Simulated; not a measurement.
# Simulated STM of Rh(100)-p(2x2)-Gd, top site

Wanted: filled- and empty-state images of Rh(100)-p(2x2)-Gd, top site.

Method: plane-wave DFT, PBE, built-in PAW, in the first sound run; inputs show where later runs differ.

Report form: the programs' logs are mostly left out.

### 1. Set-up

The cell holds 17 atoms: 16 Rh and 1 Gd. Cell: a = 5.374 Å, b = 5.374 Å, c = 26.147 Å, α = 90.0°, β = 90.0°, γ = 90.0°. Vacuum lies along c.

### 2. Relaxing the slab

The structure is relaxed first, because levels and dipoles at a surface follow the positions of the outer atoms.

input.yaml

```yaml
crystal:
  lattice:
    - [5.374011537, 0.0, 0.0]
    - [0.0, 5.374011537, 0.0]
    - [0.0, 0.0, 26.1469371912]
  atoms:
    - { symbol: Rh, position: [0.25, 0.25, 0.3250858767] }
    - { symbol: Rh, position: [0.25, 0.75, 0.3250858767] }
    - { symbol: Rh, position: [0.75, 0.25, 0.3250858767] }
    - { symbol: Rh, position: [0.75, 0.75, 0.3250858767] }
    - { symbol: Rh, position: [0.0, 0.0, 0.3977521315] }
    - { symbol: Rh, position: [0.0, 0.5, 0.3977521315] }
    - { symbol: Rh, position: [0.5, 0.0, 0.3977521315] }
    - { symbol: Rh, position: [0.5, 0.5, 0.3977521315] }
    - { symbol: Rh, position: [0.25, 0.25, 0.4704183863] }
    - { symbol: Rh, position: [0.25, 0.75, 0.4704183863] }
    - { symbol: Rh, position: [0.75, 0.25, 0.4704183863] }
    - { symbol: Rh, position: [0.75, 0.75, 0.4704183863] }
    - { symbol: Rh, position: [0.0, 0.0, 0.5430846411] }
    - { symbol: Rh, position: [0.0, 0.5, 0.5430846411] }
    - { symbol: Rh, position: [0.5, 0.0, 0.5430846411] }
    - { symbol: Rh, position: [0.5, 0.5, 0.5430846411] }
    - { symbol: Gd, position: [0.0, 0.0, 0.6749141233], spin: 7.0 }
magnetization:
  spin_polarized: true
kpoints:
  mp_grid: { grid: [5, 5, 1] }
hamiltonian:
  xc: pbe
scf:
  occupations: { method: fermi_dirac, width: 0.1 }
  convergence: { dr2_threshold: 1.0e-08 }
efield:
  axis: 3
  dipole_correction: true
  ramp_position: 0.97
  ramp_width: 0.06
relax:
  f_tol: 0.015
  max_steps: 90
  constraints: [{ sites: [0, 1, 2, 3, 4, 5, 6, 7] }]
output:
  write_potential: true
  write_density: true
  volumetric_format: npy
```

Run with:

```sh
$ dft run input.yaml --threads 4 --pin off --max-ram 12288MiB --backend cpu --events-out ev --progress --plain --runs-dir out
```

Elapsed: 16 min, on 4 threads of Arm Neoverse V1, shared host; peak memory 3.1 GiB; 59 min of CPU time.

The steps of the relaxation:

```csv
step,energy less that of the first step (eV),largest force component (eV/Å)
1,0.0000,1.9516
2,-0.4883,2.2853
3,-0.9910,2.5693
4,-1.6035,2.7074
5,-2.1184,2.4681
6,-2.5403,1.1533
7,-2.6900,0.7091
8,-2.7253,0.2226
9,-2.7290,0.0106
```

Forces are held to the 8 operations that the run works with; a distortion that breaks them can't arise in this run.

The atoms that moved most (Å):

```csv
atom,dx,dy,dz,length
Gd17,0.000,0.000,-1.255,1.255
Rh13,0.000,0.000,-0.113,0.113
Rh15,0.000,0.000,0.101,0.101
Rh14,0.000,0.000,0.101,0.101
Rh16,0.000,0.000,0.084,0.084
Rh9,0.027,0.027,0.043,0.057
Rh11,-0.027,0.027,0.043,0.057
Rh10,0.027,-0.027,0.043,0.057
```

This step gave:

| Quantity | Value |
| --- | --- |
| energy at zero smearing | -111771.3663 eV |
| total moment | 6.947 μB |
| work function, upper face | 2.465 eV |
| work function, lower face | 5.092 eV |
| dipole along the normal | 0.4193 e·Å |
| step between the vacuum levels | -2.627 eV |

Site moment by atom:

```csv
atom,site moment (μB)
Rh1,0.00
Rh2,0.00
Rh3,0.00
Rh4,0.00
Rh5,0.00
Rh6,0.01
Rh7,0.01
Rh8,0.01
Rh9,-0.02
Rh10,-0.02
Rh11,-0.02
Rh12,-0.02
Rh13,-0.03
Rh14,-0.04
Rh15,-0.04
Rh16,0.00
Gd17,6.70
```

The relaxation took 9 steps and lowered the energy by 2.7 eV; the largest force on the free atoms ends at 0.011 eV/Å.

The work function of the upper face is 2.46 eV.

### 3. Images and spectra

This step: plane-wave DFT, PBE, built-in PAW; Tersoff-Hamann images.

In the Tersoff-Hamann model the current follows the density of the states between the Fermi level and the bias, at the tip's place. That density is a faint tail, so the mesh is dense, empty bands are added and converged tightly, and narrow windows give the spectrum.

input.yaml

```yaml
crystal:
  lattice:
    - [5.374011537, 0.0, 0.0]
    - [0.0, 5.374011537, 0.0]
    - [0.0, 0.0, 26.1469371912]
  atoms:
    - { symbol: Rh, position: [0.25, 0.25, 0.3250858767] }
    - { symbol: Rh, position: [0.25, 0.75, 0.3250858767] }
    - { symbol: Rh, position: [0.75, 0.25, 0.3250858767] }
    - { symbol: Rh, position: [0.75, 0.75, 0.3250858767] }
    - { symbol: Rh, position: [0.0, 0.0, 0.3977521315] }
    - { symbol: Rh, position: [0.0, 0.5, 0.3977521315] }
    - { symbol: Rh, position: [0.5, 0.0, 0.3977521315] }
    - { symbol: Rh, position: [0.5, 0.5, 0.3977521315] }
    - { symbol: Rh, position: [0.2549870847, 0.2549870847, 0.4720488624] }
    - { symbol: Rh, position: [0.2549870847, 0.7450129153, 0.4720488624] }
    - { symbol: Rh, position: [0.7450129153, 0.2549870847, 0.4720488624] }
    - { symbol: Rh, position: [0.7450129153, 0.7450129153, 0.4720488624] }
    - { symbol: Rh, position: [0.0, 0.0, 0.5387690956] }
    - { symbol: Rh, position: [0.0, 0.5, 0.5469541768] }
    - { symbol: Rh, position: [0.5, 0.0, 0.5469541768] }
    - { symbol: Rh, position: [0.5, 0.5, 0.5463057511] }
    - { symbol: Gd, position: [0.0, 0.0, 0.6269042054], spin: 7.0 }
magnetization:
  spin_polarized: true
kpoints:
  mp_grid: { grid: [12, 12, 1] }
hamiltonian:
  xc: pbe
scf:
  occupations: { method: fermi_dirac, width: 0.05 }
  convergence: { dr2_threshold: 1.0e-09 }
  n_extra_bands: 33
efield:
  axis: 3
  dipole_correction: true
  ramp_position: 0.97
  ramp_width: 0.06
output:
  band_densities:
    - { e_range: [-0.05, 0] }
    - { e_range: [-0.4, 0] }
    - { e_range: [-1.2, 0] }
    - { e_range: [0, 0.05] }
    - { e_range: [0, 0.4] }
    - { e_range: [0, 1.2] }
    - { e_range: [-2.0, -1.8] }
    - { e_range: [-1.8, -1.6] }
    - { e_range: [-1.6, -1.4] }
    - { e_range: [-1.4, -1.2] }
    - { e_range: [-1.2, -1.0] }
    - { e_range: [-1.0, -0.8] }
    - { e_range: [-0.8, -0.6] }
    - { e_range: [-0.6, -0.4] }
    - { e_range: [-0.4, -0.2] }
    - { e_range: [-0.2, 0.0] }
    - { e_range: [0.0, 0.2] }
    - { e_range: [0.2, 0.4] }
    - { e_range: [0.4, 0.6] }
    - { e_range: [0.6, 0.8] }
    - { e_range: [0.8, 1.0] }
    - { e_range: [1.0, 1.2] }
    - { e_range: [1.2, 1.4] }
    - { e_range: [1.4, 1.6] }
    - { e_range: [1.6, 1.8] }
    - { e_range: [1.8, 2.0] }
  band_residual_tolerance: 0.0001
  dos: { projected: true, e_range: [-5, 4] }
  write_potential: true
  write_density: true
  volumetric_format: npy
```

It took 19 min on 4 threads; peak memory 8 GiB.

Numbers from this step:

| Quantity | Value |
| --- | --- |
| energy at zero smearing | -111771.2917 eV |
| total moment | 6.848 μB |
| work function, upper face | 2.432 eV |
| work function, lower face | 5.103 eV |
| dipole along the normal | 0.4264 e·Å |
| decay constant at -0.05 V | 0.7015 Å⁻¹ |
| decay constant at -0.4 V | 0.7781 Å⁻¹ |
| decay constant at -1.2 V | 0.8359 Å⁻¹ |
| decay constant at +0.05 V | 0.7851 Å⁻¹ |
| decay constant at +0.4 V | 0.7129 Å⁻¹ |
| decay constant at +1.2 V | 0.6013 Å⁻¹ |
| step between the vacuum levels | -2.671 eV |

Tip height over the top atom over a1 and a2. Constant current at the density 1.151e-05 e/Å^3, sample bias +0.05 V, tip polarisation 0.4 along the up spin.

Ten even steps from '0' (3.37 Å) to '9' (4.38 Å):
```
999987655555678999
999887655455678899
998876554445567889
888766543334566788
777665432223456677
666554321112345566
655543211011234555
555432110001123455
554432100000123445
555432110001123455
655543211011234555
666554321112345566
777665432223456677
888766543334566788
998876554445567889
999887655455678899
999987655555678999
999987665556678999
```
Columns: a1 from 0 to 0.944; rows upwards: a2 from 0 to 0.944.

Tip height over the top atom over a1 and a2. Constant current at the density 8.805e-06 e/Å^3, sample bias -0.05 V.

Ten even steps from '0' (3.61 Å) to '9' (4.28 Å):
```
999887655455678899
999876654445667899
888776544344567788
887765433333456778
776654332223345667
666543221112234566
555433210001233455
554432100000123445
444332100000123344
554432100000123445
555433210001233455
666543221112234566
776654332223345667
887765433333456778
888776544344567788
999876654445667899
999887655455678899
999887655455678899
```
Columns: a1 from 0 to 0.944; rows upwards: a2 from 0 to 0.944.

Tip height over the top atom over a1 and a2. Constant current at the density 9.750e-06 e/Å^3, sample bias -0.05 V, tip polarisation 0.4 along the up spin.

Ten even steps from '0' (3.60 Å) to '9' (4.29 Å):
```
999887654445678899
999876654445667899
888776544344567788
887765433333456778
776654332223345667
666543221112234566
555433210001233455
544432100000123444
444332100000123344
544432100000123444
555433210001233455
666543221112234566
776654332223345667
887765433333456778
888776544344567788
999876654445667899
999887654445678899
999887655455678899
```
Columns: a1 from 0 to 0.944; rows upwards: a2 from 0 to 0.944.

Tip height over the top atom over a1 and a2. Constant current at the density 1.073e-04 e/Å^3, sample bias -1.2 V.

Ten even steps from '0' (3.45 Å) to '9' (4.35 Å):
```
999887655455678899
999877654445677899
988876544444567888
887765443334456778
777655432223455677
666544321112344566
555443210001234455
554432100000123445
544432100000123444
554432100000123445
555443210001234455
666544321112344566
777655432223455677
887765443334456778
988876544444567888
999877654445677899
999887655455678899
999987655555678999
```
Columns: a1 from 0 to 0.944; rows upwards: a2 from 0 to 0.944.

Density over a1 and a2. Constant height 4 Å over the top atom, sample bias -0.05 V.

Values in units of 1e-5 e/Å³, 12 rows by 16 columns, each cell a mean:
```
1.3 1.3 1.3 1.2 1.0 0.9 0.9 0.8 0.8 0.8 0.9 1.0 1.1 1.2 1.3 1.3
1.3 1.2 1.2 1.1 1.0 0.9 0.8 0.8 0.8 0.8 0.8 0.9 1.0 1.1 1.2 1.2
1.1 1.1 1.0 1.0 0.9 0.8 0.7 0.7 0.7 0.7 0.7 0.8 0.9 1.0 1.0 1.1
1.0 1.0 0.9 0.9 0.8 0.7 0.7 0.6 0.6 0.6 0.7 0.7 0.8 0.9 0.9 1.0
0.9 0.8 0.8 0.8 0.7 0.7 0.6 0.6 0.6 0.6 0.6 0.7 0.7 0.8 0.8 0.8
0.8 0.8 0.8 0.7 0.7 0.6 0.6 0.6 0.6 0.6 0.6 0.6 0.7 0.7 0.8 0.8
0.8 0.8 0.8 0.8 0.7 0.6 0.6 0.6 0.6 0.6 0.6 0.7 0.7 0.8 0.8 0.8
0.9 0.9 0.9 0.8 0.8 0.7 0.6 0.6 0.6 0.6 0.7 0.7 0.8 0.8 0.9 0.9
1.1 1.0 1.0 0.9 0.9 0.8 0.7 0.7 0.7 0.7 0.7 0.8 0.9 0.9 1.0 1.0
1.2 1.2 1.1 1.0 0.9 0.9 0.8 0.7 0.7 0.8 0.8 0.9 1.0 1.0 1.1 1.2
1.3 1.3 1.2 1.1 1.0 0.9 0.9 0.8 0.8 0.8 0.9 0.9 1.0 1.2 1.2 1.3
1.4 1.4 1.3 1.2 1.1 1.0 0.9 0.8 0.8 0.8 0.9 1.0 1.1 1.2 1.3 1.4
```
Columns: a1 from 0 to 0.944; rows upwards: a2 from 0 to 0.944.

Table of local density of states 4 A over the top atom by energy, zero at the Fermi level; values in e/(Å³ eV):

```csv
energy (eV),mean over the cell,over Gd (atom 17)
-1.90,1.0e-5,3.5e-5
-1.70,4.5e-5,1.1e-4
-1.50,7.1e-5,1.7e-4
-1.30,6.2e-5,1.1e-4
-1.10,3.9e-5,9.1e-5
-0.90,8.9e-5,1.9e-4
-0.70,4.4e-5,7.8e-5
-0.50,7.1e-5,1.4e-4
-0.30,1.4e-4,2.8e-4
-0.10,1.5e-4,2.6e-4
-0.03,1.8e-4,2.8e-4
0.03,2.0e-4,3.9e-4
0.10,2.6e-4,4.6e-4
0.30,3.8e-4,6.5e-4
0.50,5.4e-4,9.1e-4
0.70,0.00163,0.00275
0.90,0.00121,0.00180
1.10,0.00244,0.00352
1.30,0.00290,0.00372
1.50,0.00307,0.00421
1.70,0.00326,0.00504
1.90,0.00427,0.00888
```

Table of spin polarisation of the vacuum states at 4 A by energy, zero at the Fermi level:

```csv
energy (eV),mean over the cell,over Gd (atom 17)
-1.90,0.314,0.333
-1.70,0.433,0.470
-1.50,0.162,0.194
-1.30,0.0954,0.184
-1.10,0.0977,0.140
-0.90,0.104,0.119
-0.70,0.109,0.143
-0.50,0.294,0.316
-0.30,0.192,0.225
-0.10,0.155,0.182
-0.03,0.268,0.314
0.03,0.402,0.407
0.10,0.206,0.249
0.30,0.276,0.303
0.50,0.276,0.282
0.70,0.0232,-0.0636
0.90,0.101,0.106
1.10,0.445,0.433
1.30,-0.0774,-0.0913
1.50,-0.254,-0.163
1.70,-0.0823,0.00826
1.90,0.264,0.533
```

States from 0 to 0.4 eV. Table of planar mean of the window's density by height over the top atom:

```csv
height over the top atom (Å),planar mean of the window's density (e/Å³)
1.50,0.00238
1.75,0.00200
2.00,0.00161
2.25,0.00125
2.50,9.4e-4
2.75,7.0e-4
3.00,5.1e-4
3.25,3.6e-4
3.50,2.6e-4
3.75,1.8e-4
4.00,1.3e-4
4.25,9.0e-5
4.50,6.2e-5
4.75,4.3e-5
5.00,2.9e-5
5.25,2.0e-5
5.50,1.4e-5
5.75,9.2e-6
6.00,6.2e-6
6.25,4.1e-6
6.50,2.8e-6
6.75,1.9e-6
7.00,1.2e-6
7.25,8.3e-7
```

Projected DOS per atom over height of the atomic layer and energy from the Fermi level. Layers: Rh4 Rh4 Rh4 Rh4 Gd from below.

Values in states/eV, 22 rows by 5 columns, each cell a mean:
```
 0.2  0.2  0.2  0.2  1.1
 0.2  0.2  0.2  0.2  2.4
 0.2  0.2  0.2  0.3  2.9
 0.2  0.2  0.2  0.3  3.7
 0.2  0.2  0.3  0.3  3.7
 0.3  0.2  0.3  0.4  2.7
 0.4  0.3  0.3  0.4  1.7
 0.8  0.7  0.7  0.7  4.5
 1.8  2.0  1.9  1.4 13.8
 1.9  1.5  1.3  1.5  0.9
 2.3  1.6  1.3  1.8  1.0
 2.1  1.3  1.5  1.7  0.8
 1.9  1.2  1.5  1.8  1.1
 2.5  1.3  1.5  2.3  1.0
 1.8  0.8  0.9  1.7  0.6
 2.2  2.0  1.9  2.2  0.6
 1.5  1.8  1.9  1.6  0.4
 1.3  1.4  1.4  1.6  0.4
 1.2  1.2  1.1  1.2  0.3
 1.4  1.5  1.3  1.5  0.8
 1.4  1.9  1.7  1.5  5.7
 0.9  1.9  1.9  1.1 10.4
```
Columns: height of the atomic layer (Å) from 8.5 to 16.4 (not evenly spaced); rows upwards: energy from the Fermi level (eV) from -4.97 to 3.92.

Site moment by atom:

```csv
atom,site moment (μB)
Rh1,0.00
Rh2,0.00
Rh3,0.00
Rh4,0.00
Rh5,0.00
Rh6,0.01
Rh7,0.01
Rh8,0.01
Rh9,-0.03
Rh10,-0.03
Rh11,-0.03
Rh12,-0.03
Rh13,-0.03
Rh14,-0.06
Rh15,-0.06
Rh16,-0.02
Gd17,6.71
```

Spin density in the ca plane at fractional y = 0.000, with atoms of Rh and Gd within 0.2 Å of it.

Ten even steps from '0' (0 e/Å³) to '9' (13 e/Å³), each cell a mean:
```
00000000000000000000000036400000000000000000
00000000000000000000000001000000000000000000
00000000000000000000000000000000000000000000
00000000000000000000000000000000000000000000
00000000000000000000000000000000000000000000
00000000000000000000000000000000000000000000
00000000000000000000000000000000000000000000
00000000000000000000000000000000000000000000
00000000000000000000000000000000000000000000
00000000000000000000000000000000000000000000
00000000000000000000000000000000000000000000
00000000000000000000000000000000000000000000
00000000000000000000000013200000000000000000
00000000000000000000000049610000000000000000
```
Columns run along c (16.0 Å, from fractional 0.28 to 0.89 of the cell), rows up along a (5.4 Å). Atoms in or near the plane, at fractional coordinates: Rh at (0.40, 0.00), Rh at (0.40, 0.50), Rh at (0.54, 0.00), Rh at (0.55, 0.50), Gd at (0.63, 0.00).

Band density in the ca plane at fractional y = 0.000, with atoms of Rh and Gd within 0.2 Å of it.

Values in units of 1e-2 Å⁻³, 8 rows by 16 columns, each cell a mean:
```
0.1 0.1 0.6 1.6 0.2 0.0 0.5 0.6 0.2 0.5 0.1 0.0 0.0 0.0 0.0 0.0
0.1 0.1 0.1 0.2 0.1 0.1 0.1 0.1 0.1 0.1 0.0 0.0 0.0 0.0 0.0 0.0
0.1 0.1 0.1 0.4 0.1 0.1 0.3 0.5 0.2 0.0 0.0 0.0 0.0 0.0 0.0 0.0
0.0 0.0 1.0 2.2 0.3 0.0 1.8 3.4 0.3 0.0 0.0 0.0 0.0 0.0 0.0 0.0
0.0 0.0 0.6 1.5 0.2 0.0 1.5 2.4 0.3 0.0 0.0 0.0 0.0 0.0 0.0 0.0
0.1 0.1 0.1 0.2 0.1 0.1 0.1 0.2 0.1 0.0 0.0 0.0 0.0 0.0 0.0 0.0
0.1 0.1 0.1 0.4 0.1 0.1 0.1 0.1 0.1 0.1 0.0 0.0 0.0 0.0 0.0 0.0
0.0 0.1 0.9 2.4 0.3 0.0 0.6 0.7 0.3 0.8 0.1 0.0 0.0 0.0 0.0 0.0
```
Columns run along c (16.0 Å, from fractional 0.28 to 0.89 of the cell), rows up along a (5.4 Å). Atoms in or near the plane, at fractional coordinates: Rh at (0.40, 0.00), Rh at (0.40, 0.50), Rh at (0.54, 0.00), Rh at (0.55, 0.50), Gd at (0.63, 0.00).

Band density in the ca plane at fractional y = 0.000, with atoms of Rh and Gd within 0.2 Å of it.

Values in Å⁻³, 8 rows by 16 columns, each cell a mean:
```
0.01 0.01 0.07 0.19 0.02 0.00 0.06 0.07 0.03 0.05 0.01 0.00 0.00 0.00 0.00 0.00
0.01 0.01 0.01 0.02 0.01 0.01 0.01 0.01 0.01 0.01 0.00 0.00 0.00 0.00 0.00 0.00
0.01 0.01 0.02 0.05 0.01 0.01 0.03 0.05 0.02 0.01 0.00 0.00 0.00 0.00 0.00 0.00
0.01 0.01 0.11 0.27 0.03 0.00 0.15 0.30 0.04 0.01 0.00 0.00 0.00 0.00 0.00 0.00
0.01 0.01 0.08 0.20 0.02 0.00 0.11 0.22 0.03 0.01 0.00 0.00 0.00 0.00 0.00 0.00
0.01 0.01 0.01 0.02 0.01 0.01 0.01 0.02 0.01 0.01 0.00 0.00 0.00 0.00 0.00 0.00
0.01 0.01 0.02 0.05 0.01 0.01 0.02 0.02 0.01 0.01 0.01 0.00 0.00 0.00 0.00 0.00
0.01 0.01 0.11 0.27 0.03 0.00 0.07 0.08 0.03 0.08 0.01 0.00 0.00 0.00 0.00 0.00
```
Columns run along c (16.0 Å, from fractional 0.28 to 0.89 of the cell), rows up along a (5.4 Å). Atoms in or near the plane, at fractional coordinates: Rh at (0.40, 0.00), Rh at (0.40, 0.50), Rh at (0.54, 0.00), Rh at (0.55, 0.50), Gd at (0.63, 0.00).

By hand: a state at energy E under a flat barrier decays with κ = 0.512 √(barrier in eV) Å⁻¹. For the window at +0.05 V the mean barrier is 2.43 − (+0.03) = 2.41 eV, so κ = 0.79 Å⁻¹ for states at the zone centre; the fit gives 0.79 Å⁻¹. The two agree.

Over the biases and setpoints the corrugation runs from 0.67 to 0.98 Å.

### 4. Another functional: hamiltonian.xc = "lda"

This step: plane-wave DFT, LDA, built-in PAW; Tersoff-Hamann images, but for the change named below.

The geometry is kept and the functional is LDA; other changes against the main runs: but for the change named below files.

input.yaml, the sections that differ from step 3:

```yaml
hamiltonian:
  xc: lda
output:
  band_densities: [{ e_range: [-0.4, 0] }, { e_range: [0, 0.4] }]
  write_potential: true
  write_density: true
  volumetric_format: npy
# crystal, magnetization, kpoints, scf, efield: as in step 3
```

Run time: 11 min. Hardware: 4 threads; peak memory 8 GiB; 44 min of CPU time.

This step gave:

| Property | Result |
| --- | --- |
| energy at zero smearing | -109575.3652 eV |
| total moment | 6.910 μB |
| work function, upper face | 2.663 eV |
| work function, lower face | 5.489 eV |
| dipole along the normal | 0.4509 e·Å |
| decay constant at -0.4 V | 0.8311 Å⁻¹ |
| decay constant at +0.4 V | 0.7699 Å⁻¹ |
| step between the vacuum levels | -2.825 eV |

The work function comes to 2.66 eV, +0.23 eV from the first level.

[end of part 1 of 2]

[Logs are printed without paths, hosts, clocks, repeated set-up lines and the standing remarks that a program may print on its own settings, such as how far it seeks lower states.]

[Hosts, paths, dates, database ids (printed as entryN), source tags and the programs' standing remarks are cut or masked in the printed files.]
